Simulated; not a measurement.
## SrReS3: relaxing a made-up structure

The structure is cubic, space group Pm-3m (No. 221). Conventional cell: a = 4.677 Å, b = 4.677 Å, c = 4.677 Å, α = 90.00°, β = 90.00°, γ = 90.00°. Re has 6 S at 2.34 Å nearest. Nearest to Sr lie 12 S at 3.31 Å. S has 2 Re at 2.34 Å and 4 Sr at 3.31 Å nearest. Farther neighbours and most contacts between anions are not listed.

```
method               : DFT, PBEsol, plane-wave PAW, files of the set soft_1, scalar-relativistic, no spin, cell and ions relaxed at zero pressure; PAW set soft_1 (and 1 further level or step)
program              : unnamed code
settings of one run  : cutoff 420 eV, 6×6×6 k-mesh, Fermi-Dirac occupations, smearing width 0.05 eV, PAW set soft 1
cost                 : 2 runs, 5 s in all on 4 threads of Intel Xeon 6975P-C (Granite Rapids), shared host (the runs of this entry)
notes                : This run has no spin polarisation although its electron count is odd. Bands cross the Fermi level, so it is a metal or semimetal at this level. The electron count is odd, which forces that without spin polarisation or a larger cell. Spin-orbit coupling is left out, which can matter for elements this heavy. The runs have no spin, and magnetism wasn’t tested.
space group, relaxed : Pm-3m
conventional cell    : a = 4.677, b = 4.677, c = 4.677 Å; α = 90.0°, β = 90.0°, γ = 90.0°
volume per atom      : 20.46 Å³ (guess 22.05)
```

SrReS3 relaxes to Pm-3m with a = 4.677, b = 4.677 and c = 4.677 Å. The guessed volume was 8 % too large.

[Logs are printed without paths, hosts, clocks, repeated set-up lines and the standing remarks that a program may print on its own settings, such as how far it seeks lower states.]

[Hosts, paths, dates, database ids (printed as entryN), source tags and the programs' standing remarks are cut or masked in the printed files.]
